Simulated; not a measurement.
## Finding the fault: random alloy of the zinc-blende GaP-GaAs line, x = 0.625 (64 atoms)

Program: an electronic-structure code. The cell: 32 Ga, 12 P and 20 As.

The input, input.yaml:

```yaml
crystal:
  lattice:
    - [11.32, 0.0, 0.0]
    - [0.0, 11.32, 0.0]
    - [0.0, 0.0, 11.32]
  atoms:
    - { symbol: Ga, position: [0.00287, 0.99892, 0.99907] }
    - { symbol: P, position: [0.1231, 0.12653, 0.12093] }
    - { symbol: Ga, position: [0.00308, 0.24866, 0.25056] }
    - { symbol: As, position: [0.12456, 0.37758, 0.37136] }
    - { symbol: Ga, position: [0.24943, 0.99932, 0.252] }
    - { symbol: As, position: [0.37306, 0.1247, 0.37345] }
    - { symbol: Ga, position: [0.25007, 0.25103, 0.99806] }
    - { symbol: As, position: [0.37702, 0.37659, 0.12589] }
    - { symbol: Ga, position: [0.00159, 0.99879, 0.49978] }
    - { symbol: As, position: [0.12335, 0.12453, 0.62594] }
    - { symbol: Ga, position: [0.99878, 0.2493, 0.74879] }
    - { symbol: P, position: [0.12351, 0.37381, 0.87498] }
    - { symbol: Ga, position: [0.24803, 0.00041, 0.75293] }
    - { symbol: As, position: [0.37631, 0.12466, 0.87343] }
    - { symbol: Ga, position: [0.24868, 0.25299, 0.50009] }
    - { symbol: As, position: [0.37387, 0.37534, 0.62871] }
    - { symbol: Ga, position: [0.00021, 0.50109, 0.00053] }
    - { symbol: P, position: [0.12438, 0.62298, 0.12438] }
    [... 40 atom lines left out ...]
    - { symbol: Ga, position: [0.50008, 0.7496, 0.75235] }
    - { symbol: P, position: [0.62449, 0.8762, 0.87443] }
    - { symbol: Ga, position: [0.74775, 0.50055, 0.75089] }
    - { symbol: P, position: [0.87728, 0.6248, 0.87391] }
    - { symbol: Ga, position: [0.75099, 0.75043, 0.5005] }
    - { symbol: As, position: [0.87487, 0.87705, 0.62565] }
kpoints:
  mp_grid: { grid: [1, 1, 1] }
hamiltonian:
  xc: pbe
scf:
  occupations: { method: fixed }
  eigensolver:
    kind:
      support_functions: { accuracy: low, density_matrix: { truncated: {} } }
  max_iter: 50
output:
  forces: true
  eigenvalues: true
  populations: true
```

Started as:

```sh
dft run input.yaml --threads 4 --pin off --max-ram 8192MiB --backend cpu --events-out ev --progress --plain --runs-dir out
```

The log of the run:

```text
Error: 2 input errors — fix all and re-run
  1. scf.eigensolver.kind.support_functions.density_matrix.truncated with output.eigenvalues: true / output.band_residual_tolerance — output.eigenvalues: true solves for levels over bands that are not computed with a truncated density matrix; leave output.eigenvalues out, or use density_matrix: full
  2. scf.eigensolver.kind.support_functions.density_matrix.truncated with output.populations / output.dos.projected / output.hubbard — populations and occupation matrices are of bands that are not computed with a truncated density matrix; use density_matrix: full
```

It took 0.03 s on 4 threads of Arm Neoverse V1, shared host; peak memory 0.04 GiB.

Q: Name the fault and the fix.

Levels asked of a truncated density matrix: support_functions.accuracy = "low" and support_functions.density_matrix.truncated = {}.

The fix is to ask for no levels or populations, or keep the full density matrix.

The program refused it before any cycle.

[Logs are printed without paths, hosts, clocks, repeated set-up lines and the standing remarks that a program may print on its own settings, such as how far it seeks lower states.]

[Hosts, paths, dates, database ids (printed as entryN), source tags and the programs' standing remarks are cut or masked in the printed files.]
